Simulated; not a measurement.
## WSSe/WSSe (bilayer of trigonal-prismatic sheets): band gap by G0W0 on PBE

Aim: the quasiparticle gap of WSSe/WSSe (bilayer of trigonal-prismatic sheets), starting from PBE.

Program: an electronic-structure code. Level of theory: PBE, then G0W0 on it, plane waves, PAW. Results are calculated unless marked as measured.

## (1) Starting point

The cell holds 6 atoms: 2 W, 2 S and 2 Se. Its edges and angles: a = 3.252 Å, b = 3.252 Å, c = 46.300 Å, α = 90.0°, β = 90.0°, γ = 120.0°. Regions: layer 1 (WSSe), 3 atoms (1 W, 1 S and 1 Se); layer 2 (WSSe), 3 atoms (1 W, 1 S and 1 Se). Vacuum lies along c.

The start is a generated structure, not a measured one. At the settings of the band run the largest force is still 0.12 eV/Å. Spin-orbit coupling is left out unless a step names it. The Coulomb interaction is cut off across the vacuum.

## (2) Relaxing the structure

A relaxation at this level of theory: leftover forces would pass straight into the levels.

This step: DFT, PBE-D3(BJ), plane waves, PAW; PAW set soft_1.

input.yaml reads:

```yaml
crystal:
  lattice:
    - [3.2525, 0.0, 0.0]
    - [-1.62625, 2.8167476258, 0.0]
    - [0.0, 0.0, 46.3]
  atoms:
    - { symbol: W, position: [0.3333333333, 0.6666666667, 0.4320734341] }
    - { symbol: S, position: [0.6666666667, 0.3333333333, 0.467062635] }
    - { symbol: Se, position: [0.6666666667, 0.3333333333, 0.3970842333] }
    - { symbol: W, position: [0.3333333333, 0.6666666667, 0.5679265659] }
    - { symbol: S, position: [0.6666666667, 0.3333333333, 0.6029157667] }
    - { symbol: Se, position: [0.6666666667, 0.3333333333, 0.532937365] }
  periodic: [true, true, false]
kpoints:
  mp_grid: { grid: [9, 9, 1] }
hamiltonian:
  xc: pbe
  dispersion: d3bj
  pseudopotentials: { kind: paw, paw: { folder: soft_1 } }
scf:
  occupations: { method: fermi_dirac, width: 0.02 }
relax:
  f_tol: 0.01
  max_steps: 100
  cell: {}
output:
  write_density: true
  write_potential: true
  elf: true
  volumetric_format: npy
```

The run is started by

```sh
$ dft run input.yaml --threads 4 --pin off --max-ram 17510MiB --backend cpu --events-out ev --progress --plain --runs-dir out
```

Numbers of over 12 decimals in the logs are rounded to 6 here.

Log:

```text
Engine: dft, aarch64-unknown-linux-gnu
Pseudopotentials: kind: paw
Pseudopotential: W, paw, valence charge 14, recommended cutoff 420 eV (normal), soft_1/W.paw
Pseudopotential: S, paw, valence charge 6, recommended cutoff 420 eV (normal), soft_1/S.paw
Pseudopotential: Se, paw, valence charge 16, recommended cutoff 420 eV (normal), soft_1/Se.paw
Functional definition: PBE
  parameter kappa = 0.804
  parameter beta = 0.066725
  exchange = pbe_x(kappa = kappa, mu = beta*pi^2/3)
  correlation = pbe_c(beta = beta)
Crystal: 6 atoms, lattice volume = 424.176 Å³
Basis set: ecut = 420 eV, 8435 PW (Γ), exchange–correlation on 48×48×640 points (8 copies of the dense FFT grid, shifted against one another)
Bands: 44, of which v1, the nominal top of the filled ones, is band 36 counted from 1 (35 counted from 0)
Symmetry: 6 space group operations
Space group: P3m1 (ITA 156), of the structure as read, at distance tolerance 7.5e-5 Å
k-points: 12 of 81 (time reversal used)
Non-local potential: W, projectors of the file, l = 0: 3, l = 1: 2, l = 2: 2, l = 3: 1
Non-local potential: S, projectors of the file, l = 0: 2, l = 1: 2, l = 2: 1
Non-local potential: Se, projectors of the file, l = 0: 2, l = 1: 2, l = 2: 3, l = 3: 1
PAW form: soft (Blöchl's): semilocal exchange-correlation on the pseudo side does not see the compensation charge
PAW one-centre angular grid: W, 590 points (default); XC on 64 Gauss nodes
PAW one-centre angular grid: S, 110 points (default); XC on 64 Gauss nodes
PAW one-centre angular grid: Se, 590 points (default); XC on 64 Gauss nodes
Initial density: superposition of atomic densities (neutral atoms: chi_scale 0, normalization atom)
Initial wavefunctions: pseudopotential atomic-orbital guess
Functional: x = pbe(κ = 0.804, μ = 0.219515), c = pbe(β = 0.066725)
SCF iter   1: F=—  HF=-33520.697525 eV  |F-HF|=—  |Δ(HF+E_count)|=         —  Δρ=2.10e-2  dr2=2.64e0  ethr=3.10e-3  ⟨swp⟩=17.9  Hψ=3657  notcnv=0
preconditioner: auto → Resta (q_TF=auto, 2.030 Å⁻¹)  ε∞=2.5  [insulator: Δε(μ)=1.093 eV  Ē_g=8.718 eV  σ=0.020 eV  W_gap=1.00  n_scr=28 (ndim 8)  ℏωp=10.8 eV  f_vac=0.713  D(μ)=0.00/eV (n_scr^D=0)  ε∞_Penn≈2.5  vacuum switching on, ρ_ref=5.5e-3 e/Å³]
SCF iter   2: F=—  HF=-33520.183846 eV  |F-HF|=—  |Δ(HF+E_count)|=   5.14e-1  Δρ=1.00e-2  dr2=1.63e0  ethr=3.10e-3  ⟨swp⟩=4.2  Hψ=1078  notcnv=0  defer=21
preconditioner: auto → LDOS  [insulator: Δε(μ)=0.140 eV  Ē_g=8.462 eV  σ=0.020 eV  W_gap=0.94  n_scr=28 (ndim 8)  ℏωp=10.8 eV  f_vac=0.713  D(μ)=0.10/eV (n_scr^D=2)  ε∞_Penn≈2.6  β→1.0]
SCF iter   3: F=—  HF=-33520.403815 eV  |F-HF|=—  |Δ(HF+E_count)|=   2.20e-1  Δρ=9.79e-3  dr2=3.08e0  ethr=2.26e-3  ⟨swp⟩=4.2  Hψ=1083  notcnv=0  defer=25
SCF iter   4: F=—  HF=-33520.047987 eV  |F-HF|=—  |Δ(HF+E_count)|=   3.56e-1  Δρ=4.09e-3  dr2=3.15e-1  ethr=2.26e-3  ⟨swp⟩=4.2  Hψ=929  notcnv=0  defer=27
SCF iter   5: F=—  HF=-33520.022082 eV  |F-HF|=—  |Δ(HF+E_count)|=   2.59e-2  Δρ=2.01e-3  dr2=9.83e-2  ethr=4.38e-4  ⟨swp⟩=3.8  Hψ=958  notcnv=0  defer=21
SCF iter   6: F=—  HF=-33520.017704 eV  |F-HF|=—  |Δ(HF+E_count)|=   4.38e-3  Δρ=1.23e-3  dr2=4.61e-2  ethr=1.37e-4  ⟨swp⟩=3.8  Hψ=938  notcnv=0  defer=21
SCF iter   7: F=—  HF=-33520.013532 eV  |F-HF|=—  |Δ(HF+E_count)|=   4.17e-3  Δρ=5.45e-4  dr2=3.26e-3  ethr=6.41e-5  ⟨swp⟩=2.8  Hψ=712  notcnv=0  defer=21
SCF iter   8: F=—  HF=-33520.013798 eV  |F-HF|=—  |Δ(HF+E_count)|=   2.66e-4  Δρ=3.08e-4  dr2=1.17e-3  ethr=4.53e-6  ⟨swp⟩=2.9  Hψ=1040  notcnv=0  defer=22
SCF iter   9: F=—  HF=-33520.013709 eV  |F-HF|=—  |Δ(HF+E_count)|=   8.86e-5  Δρ=1.46e-4  dr2=2.48e-4  ethr=1.63e-6  ⟨swp⟩=2.7  Hψ=771  notcnv=0  defer=22
SCF iter  10: F=—  HF=-33520.013678 eV  |F-HF|=—  |Δ(HF+E_count)|=   3.16e-5  Δρ=5.77e-5  dr2=1.56e-5  ethr=3.44e-7  ⟨swp⟩=3.2  Hψ=912  notcnv=0  defer=22
SCF iter  11: F=—  HF=-33520.013595 eV  |F-HF|=—  |Δ(HF+E_count)|=   8.22e-5  Δρ=2.14e-5  dr2=3.18e-6  ethr=2.17e-8  ⟨swp⟩=3.7  Hψ=1128  notcnv=0  defer=22
SCF iter  12: F=—  HF=-33520.013596 eV  |F-HF|=—  |Δ(HF+E_count)|=   5.45e-7  Δρ=1.18e-5  dr2=3.24e-6  ethr=4.42e-9  ⟨swp⟩=3.3  Hψ=879  notcnv=0  defer=22
SCF iter  13: F=—  HF=-33520.013596 eV  |F-HF|=—  |Δ(HF+E_count)|=   1.83e-7  Δρ=5.63e-6  dr2=4.31e-7  ethr=4.42e-9  ⟨swp⟩=2.2  Hψ=632  notcnv=0  defer=22
SCF iter  14: F=—  HF=-33520.013596 eV  |F-HF|=—  |Δ(HF+E_count)|=   1.58e-8  Δρ=2.52e-6  dr2=1.44e-7  ethr=5.99e-10  ⟨swp⟩=2.8  Hψ=746  notcnv=0  defer=22
SCF iter  15: F=-33520.013596 eV  HF=-33520.013596 eV  |F-HF|=1.15e-8  |Δ(HF+E_count)|=   3.46e-9  Δρ=9.64e-7  dr2=1.48e-8  ethr=1.39e-10  ⟨swp⟩=15.2  Hψ=4705  notcnv=0
SCF 1 converged in 15 iterations: F = -33520.013596 eV  dr2 = 1.48e-8
  greatest PAW one-centre occupation: 1.000 electrons in one spin orbital (limit 2), on the Se atom at site 5 (counted from 0), in its partial waves of l = 2
relax step   1: F+E_penalty+E_count = -33520.01359577 eV  Δ(F+E_penalty+E_count) = +0.000e0 eV  max|allowed force component| = 2.678e0 eV/Å  Δτ_max = 0.0000 Å  P = -2.499 N/m  Ω = 424.176 Å³  fix = [c, alpha, beta]  reactions: c -0.000 N/m  (15 SCF iters, dr2 threshold 1.00e-7 eV, accepted)
[...]
relax step   2: F+E_penalty+E_count = -33520.28546889 eV  Δ(F+E_penalty+E_count) = -2.719e-1 eV  max|allowed force component| = 1.539e0 eV/Å  Δτ_max = 0.1939 Å  P = -0.526 N/m  Ω = 419.832 Å³  energy of the carried Pulay correction = +3.110e-4 eV  fix = [c, alpha, beta]  reactions: c -0.000 N/m  (9 SCF iters, dr2 threshold 6.00e-7 eV, accepted)
[...]
relax step   3: F+E_penalty+E_count = -33520.37936165 eV  Δ(F+E_penalty+E_count) = -9.389e-2 eV  max|allowed force component| = 4.293e-1 eV/Å  Δτ_max = 0.1920 Å  P = -0.696 N/m  Ω = 417.223 Å³  energy of the carried Pulay correction = +4.994e-4 eV  fix = [c, alpha, beta]  reactions: c -0.000 N/m  (10 SCF iters, dr2 threshold 6.00e-7 eV, accepted)
[...]
relax step   4: F+E_penalty+E_count = -33520.38489170 eV  Δ(F+E_penalty+E_count) = -5.530e-3 eV  max|allowed force component| = 3.029e-2 eV/Å  Δτ_max = 0.0227 Å  P = -0.030 N/m  Ω = 415.228 Å³  energy of the carried Pulay correction = +6.442e-4 eV  fix = [c, alpha, beta]  reactions: c -0.000 N/m  (8 SCF iters, dr2 threshold 6.00e-7 eV, accepted)
[...]
relax step   5: F+E_penalty+E_count = -33520.38492909 eV  Δ(F+E_penalty+E_count) = -3.739e-5 eV  max|allowed force component| = 8.838e-3 eV/Å  Δτ_max = 0.0020 Å  P = -0.066 N/m  Ω = 415.572 Å³  energy of the carried Pulay correction = +6.192e-4 eV  fix = [c, alpha, beta]  reactions: c -0.000 N/m  (6 SCF iters, dr2 threshold 5.73e-8 eV, accepted)
[...]
relax step   6: F+E_penalty+E_count = -33520.38495379 eV  Δ(F+E_penalty+E_count) = -2.470e-5 eV  max|allowed force component| = 3.525e-4 eV/Å  Δτ_max = 0.0020 Å  P = -0.000 N/m  Ω = 415.413 Å³  energy of the carried Pulay correction = +6.308e-4 eV  fix = [c, alpha, beta]  reactions: c -0.000 N/m  (8 SCF iters, dr2 threshold 2.89e-9 eV, accepted)
[...]
relax step   7: F+E_penalty+E_count = -33520.38434491 eV  Δ(F+E_penalty+E_count) = +6.089e-4 eV  max|allowed force component| = 5.088e-4 eV/Å  Δτ_max = 0.0000 Å  P = -0.003 N/m  Ω = 415.413 Å³  fix = [c, alpha, beta]  reactions: c -0.000 N/m  stress off target by 2.77e-3 N/m on what of the cell is left free  SCF on the basis re-selected at this cell (its energy is not comparable with the rows above)  (9 SCF iters)
basis re-selected at this cell: Δ(F+E_penalty+E_count) = +6.089e-4 eV, ΔP = -0.002 N/m vs the last step (what re-selecting the basis moved, of the pressure what is left beyond the Pulay correction that the steps carried, after the strain that the cell walked since its last selection, with what the two solves' SCF thresholds leave and, on support functions, any second-order correction that the steps lacked; it is no m [...]
SCF converged after 9 iterations
Free energy (F): -33520.384345 eV
Harris-Foulkes:  -33520.384345 eV  (|F-HF|=2.04e-10)
Internal energy: -33520.384345 eV  (E = F + TS)
E sigma→0 (E₀):  -33520.384345 eV
Fermi energy:    -4.494505 eV
--- Per-component energies (eV) ---
  E_band       = -2284.089436
  E_kinetic    = 1279.078529
  E_local      = -394133.151626  (includes V_loc(G=0)·N_el)
  E_nonlocal   = -690.218735
  E_hartree    = 196394.860357
  E_xc         = -884.781249
  E_vxc        = -810.846805  (∫ρ·V_xc dr)
  E_paw        = -22632.045858  (= ΣΔE_a)
  E_vpaw       = -718.671377  (= ΣTr[D̂ρ^β])
  E_aug_tail   = -0.000427  (compensation charges beyond the density's cutoff)
  E_ewald      = 187148.075846
  E_disp       = -2.201181  (pairwise vdW)
  E_smearing   = -0.000000  (= −TS)
  E_closure    = -0.000000  (closes the sum)
  Σ components = -33520.384345   (vs F -33520.384345, Δ=0.00e0)
--- Forces (eV/Å), atoms counted from 1 ---
  atom   1  W     -0.00000000     0.00000000     0.00014159
  atom   2  S     -0.00000000     0.00000000     0.00050087
  atom   3  Se     0.00000000    -0.00000000    -0.00016948
  atom   4  W      0.00000000     0.00000000     0.00012764
  atom   5  S      0.00000000    -0.00000000    -0.00009198
  atom   6  Se     0.00000000    -0.00000000    -0.00050883
  max |Σ_I F_I| component: 1.97e-7 eV/Å
--- 2D stress c σ (N/m, compression-positive) ---
       -0.002773       0.000000       0.000000
        0.000000      -0.002773      -0.000000
        0.000000      -0.000000      -0.000000
  P = ½ c Tr σ = -0.0028 N/m
--- Band table (eV; the first three rows and the last of 12) ---
  k-point 0: bands = [... 32 lower, -6.2644, -6.2644, -5.8058, -5.1146, -2.7590, -2.7590, -2.5115 (-2.5115°), -2.5115 (-2.5115°), ... 4 higher]
  k-point 1: bands = [... 32 lower, -6.5166, -6.4170, -5.8155, -5.2372, -3.1710, -2.9344, -2.7765, -2.4136 (-2.4136°), ... 4 higher]
  k-point 2: bands = [... 32 lower, -6.7651, -6.6778, -6.2900, -5.7370, -3.7188, -3.1256, -3.0708, -2.5718, ... 4 higher]
  k-point 11: bands = [... 32 lower, -8.1494, -7.3768, -5.7371, -5.0578, -3.9135, -3.2303, -2.7211, -1.9742, ... 4 higher]
  ° read free of the cell's end (the report's vacuum.weakly_bound_levels)
--- Relaxed structure (6 steps of the walk, 6 accepted, 1 SCFs on fresh bases) ---
  F+E_penalty+E_count = -33520.38434491 eV   max|allowed force component| = 5.088e-4 eV/Å   (the final SCF, on the basis selected at the relaxed cell)
  cell:  # Å, volume = 415.4130 Å³
    - [3.218728, 0.0, 0]
    - [-1.609364, 2.787500, 0]
    - [0, 0, 46.3]
  atoms:
    - { symbol: W, position: [0.333333, 0.666667, 0.427464] }
    - { symbol: S, position: [0.666667, 0.333333, 0.460750] }
    - { symbol: Se, position: [0.666667, 0.333333, 0.390334] }
    - { symbol: W, position: [0.333333, 0.666667, 0.575076] }
    - { symbol: S, position: [0.666667, 0.333333, 0.608411] }
    - { symbol: Se, position: [0.666667, 0.333333, 0.537964] }
```

Run time: 50 s. Hardware: 4 threads of Arm Neoverse V1, shared host; peak memory 0.84 GiB.

Relaxation path:

```
step  energy less that of the first step (eV)  largest force component (eV/Å)  volume (Å³)
   1                                   0.0000                          2.6781       424.18
   2                                  -0.2719                          1.5388       419.83
   3                                  -0.3658                          0.4293       417.22
   4                                  -0.3713                          0.0303       415.23
   5                                  -0.3713                          0.0088       415.57
   6                                  -0.3714                          0.0004       415.41
  7*                                  -0.3707                          0.0005       415.41
```

Relaxation steps marked * repeat the geometry before them on a plane-wave basis chosen anew for their cell, so energy and pressure can jump there.

The run keeps the 6 symmetry operations that it works with, so distortions that break them were not tested.

```
cell as run  before  after  change
      a (Å)   3.252  3.219  -1.0 %
      b (Å)   3.252  3.219  -1.0 %
```

The atoms that moved most (Å, along periodic axes as changes of fractional coordinates times the final cell, across vacuum about the mean position):

```
atom     dx     dy      dz  length
  W4  0.000  0.000   0.331   0.331
 Se3  0.000  0.000  -0.313   0.313
  S2  0.000  0.000  -0.292   0.292
  S5  0.000  0.000   0.254   0.254
 Se6  0.000  0.000   0.233   0.233
  W1  0.000  0.000  -0.213   0.213
```

The relaxed structure:

```xyz
6
Lattice="3.2187 0.0000 0.0000 -1.6094 2.7875 0.0000 0.0000 0.0000 46.3000" Properties=species:S:1:pos:R:3
W     0.0000    1.8583   19.7916
S     1.6094    0.9292   21.3327
Se    1.6094    0.9292   18.0725
W     0.0000    1.8583   26.6260
S     1.6094    0.9292   28.1695
Se    1.6094    0.9292   24.9077
```

## (3) Bands along the symmetry lines

The cheap functional maps the bands first; the places of the edges decide which points the dearer methods must see.

This step: DFT, PBE, plane waves, PAW; PAW set soft_1.

The cell differs from the one that the last finished run ended in (c 46.300 → 43.400 Å).

input.yaml reads:

```yaml
crystal:
  lattice:
    - [3.218727622, 0.0, 0.0]
    - [-1.609363811, 2.7874998886, 0.0]
    - [0.0, 0.0, 43.4]
  atoms:
    - { symbol: W, position: [0.3333333333, 0.6666666667, 0.4232864037] }
    - { symbol: S, position: [0.6666666667, 0.3333333333, 0.4587960503] }
    - { symbol: Se, position: [0.6666666667, 0.3333333333, 0.3836754052] }
    - { symbol: W, position: [0.3333333333, 0.6666666667, 0.5807617583] }
    - { symbol: S, position: [0.6666666667, 0.3333333333, 0.6163245948] }
    - { symbol: Se, position: [0.6666666667, 0.3333333333, 0.541170119] }
  periodic: [true, true, false]
kpoints:
  mp_grid: { grid: [9, 9, 1] }
  band_path:
    path:
      - [0, 0, 0]
      - [0.5, 0, 0]
      - [0.3333333333333, 0.3333333333333, 0]
      - [0, 0, 0]
    npoints: 10
hamiltonian:
  xc: pbe
  pseudopotentials: { kind: paw, paw: { folder: soft_1 } }
scf:
  occupations: { method: fermi_dirac, width: 0.02 }
  n_extra_bands: 6
output:
  eigenvalues: true
  forces: true
  stress: true
  write_density: true
  write_potential: true
  elf: true
  volumetric_format: npy
```

Log:

```text
[...]
Crystal: 6 atoms, lattice volume = 389.394 Å³
Basis set: ecut = 420 eV, 7717 PW (Γ), exchange–correlation on 48×48×600 points (8 copies of the dense FFT grid, shifted against one another)
Bands: 42, of which v1, the nominal top of the filled ones, is band 36 counted from 1 (35 counted from 0)
Symmetry: 6 space group operations
[...]
k-points: 12 of 81 (time reversal used)
[...]
SCF iter   1: F=—  HF=-33518.933509 eV  |F-HF|=—  |Δ(HF+E_count)|=         —  Δρ=2.18e-2  dr2=3.04e0  ethr=3.10e-3  ⟨swp⟩=14.5  Hψ=3191  notcnv=0
[...]
SCF iter  13: F=-33518.183158 eV  HF=-33518.183158 eV  |F-HF|=1.80e-8  |Δ(HF+E_count)|=   1.34e-7  Δρ=3.24e-6  dr2=7.88e-8  ethr=1.39e-10  ⟨swp⟩=26.6  Hψ=5937  notcnv=0
SCF 1 converged in 13 iterations: F = -33518.183158 eV  dr2 = 7.88e-8
[...]
NSCF: frozen V_eff on 31 k-points
WARN: The input density's exchange-correlation potential varies sharply where the density is thin. Do not read a vacuum level from v_tot or v_xc, or from such a field of the output density. On a cell that repeats whose density bears no net charge and no dipole along the vacuum's axis use v_es (v_loc + v_h of the components); under efield.dipole_correction with no amplitude use v_es + v_field, which holds any external [...]
SCF converged after 13 iterations
Free energy (F): -33518.183158 eV
[...]
Internal energy: -33518.183158 eV  (E = F + TS)
E sigma→0 (E₀):  -33518.183158 eV
Fermi energy:    -4.494559 eV
[...]
--- Forces (eV/Å), atoms counted from 1 ---
  atom   1  W      0.00000000    -0.00000000    -0.05611184
  atom   2  S      0.00000000     0.00000000     0.00718624
  atom   3  Se     0.00000000     0.00000000    -0.12160356
  atom   4  W     -0.00000000    -0.00000000     0.05503592
  atom   5  S      0.00000000     0.00000000     0.11162696
  atom   6  Se     0.00000000     0.00000000     0.00378251
  max |Σ_I F_I| component: 8.38e-5 eV/Å
--- 2D stress c σ (N/m, compression-positive) ---
        4.097891       0.000000       0.000000
        0.000000       4.097891       0.000000
        0.000000       0.000000       0.000000
  P = ½ c Tr σ = 4.0979 N/m
--- Band table (eV; the first three rows and the last of 12) ---
  k-point 0: bands = [... 32 lower, -6.2644, -6.2644, -5.8059, -5.1145, -2.7590, -2.7590, -2.5117, -2.5117, ... 2 higher]
  k-point 1: bands = [... 32 lower, -6.5166, -6.4170, -5.8156, -5.2372, -3.1711, -2.9345, -2.7766, -2.4137, ... 2 higher]
  k-point 2: bands = [... 32 lower, -6.7652, -6.6778, -6.2900, -5.7369, -3.7189, -3.1258, -3.0709, -2.5719, ... 2 higher]
  k-point 11: bands = [... 32 lower, -8.1495, -7.3768, -5.7372, -5.0578, -3.9136, -3.2302, -2.7213, -1.9742, ... 2 higher]
```

Run time: 16 s. Hardware: 4 threads; peak memory 0.91 GiB.

Reading the cycles: dr2 is the Hartree energy of the density residual (eV), the measure of convergence; HF is the Harris–Foulkes estimate of the energy, which meets the free energy F at convergence.

Numbers from this step:

```
filled bands                    : 36
gap                             : 1.094 eV
valence top at                  : K
conduction bottom at            : k = (0.167, 0.167, 0.000)
least direct gap                : 1.144 eV
cell height                     : 43.4 Å
thickness between outer atoms   : 10.10 Å
ionisation potential (top face) : 5.766 eV
electron affinity (top face)    : 4.672 eV
```

The gap is indirect, with the least direct gap 0.05 eV higher.

The electronic bands at the labelled points (eV, zero at the top of the highest nominally filled band):

```
  point  band 33  band 34  band 35  band 36  band 37  band 38  band 39  band 40
      Γ    -1.21    -1.21    -0.75    -0.06     2.30     2.30     2.55     2.55
halfway    -1.82    -1.54    -1.39    -0.84     1.34     1.87     2.01     2.55
      M    -1.63    -1.56    -0.95    -0.91     2.08     2.35     2.76     2.95
halfway    -2.68    -2.13    -1.03    -0.35     1.75     2.43     2.65     2.92
      K    -3.09    -2.32    -0.68     0.00     1.14     1.83     2.34     3.08
halfway    -2.05    -1.55    -1.24    -0.71     1.09     1.77     1.96     2.34
      Γ    -1.21    -1.21    -0.75    -0.06     2.30     2.30     2.55     2.55
```

ELF in the ca plane at fractional y = 0.333, with atoms of S and Se within 0.2 Å of it. It is the smooth field of the valence electrons, not physical close to the nuclei.

Ten even steps from '0' (0.00) to '9' (0.93), each cell a mean:
```
00000000013578877753236888983027887775223788
00000000025899744663247635995038974576325763
00000000136899611563247302996149951265225720
00000000025899855763247746995038974576225764
00000000012578877752226888873026887774223688
00000000000123455422322454320002345542232245
00000000000000122212421121000000112221332122
00000000000134556422222565430002455542222356
```
Columns run along c (16.0 Å, from fractional 0.26 to 0.63 of the cell), rows up along a (3.2 Å). Atoms in or near the plane, at fractional coordinates: S at (0.46, 0.67), Se at (0.38, 0.67), S at (0.62, 0.67), Se at (0.54, 0.67).

Electrostatic potential energy in the ca plane at fractional y = 0.333, with atoms of S and Se within 0.2 Å of it. With pseudopotentials it is smooth inside the atoms' cores, unlike the true potential.

Ten even steps from '0' (-34 eV) to '9' (-1 eV), each cell a mean:
```
99999999999999999853346777763258999985335777
99999999999999999636744788610005999963773588
99999999999999999549963788600004999855995488
99999999999999999735634788720016999963663588
99999999999999999864447766764468999986445777
99999999999999999988887544678899999998888754
99999999999999999999887523578999999999998742
99999999999999999988787644678899999998888764
```
Columns run along c (16.0 Å, from fractional 0.22 to 0.59 of the cell; values clipped at the 3rd and 97th percentile), rows up along a (3.2 Å). Atoms in or near the plane, at fractional coordinates: S at (0.46, 0.67), Se at (0.38, 0.67), Se at (0.54, 0.67).

[end of part 1 of 2]

[Paths, hosts, dates, memory and timing lines, banners, echoed tables and standing remarks are left out of the program output.]

[Logs are printed without paths, hosts, clocks, repeated set-up lines and the standing remarks that a program may print on its own settings, such as how far it seeks lower states.]

[Runs of the session that timed out or met a known fault of the program may be left out.]

[Cells called generated may have been cut or substituted from an entry of the Crystallography Open Database or the Materials Project.]

[Hosts, paths, dates, database ids (printed as entryN), source tags and the programs' standing remarks are cut or masked in the printed files.]
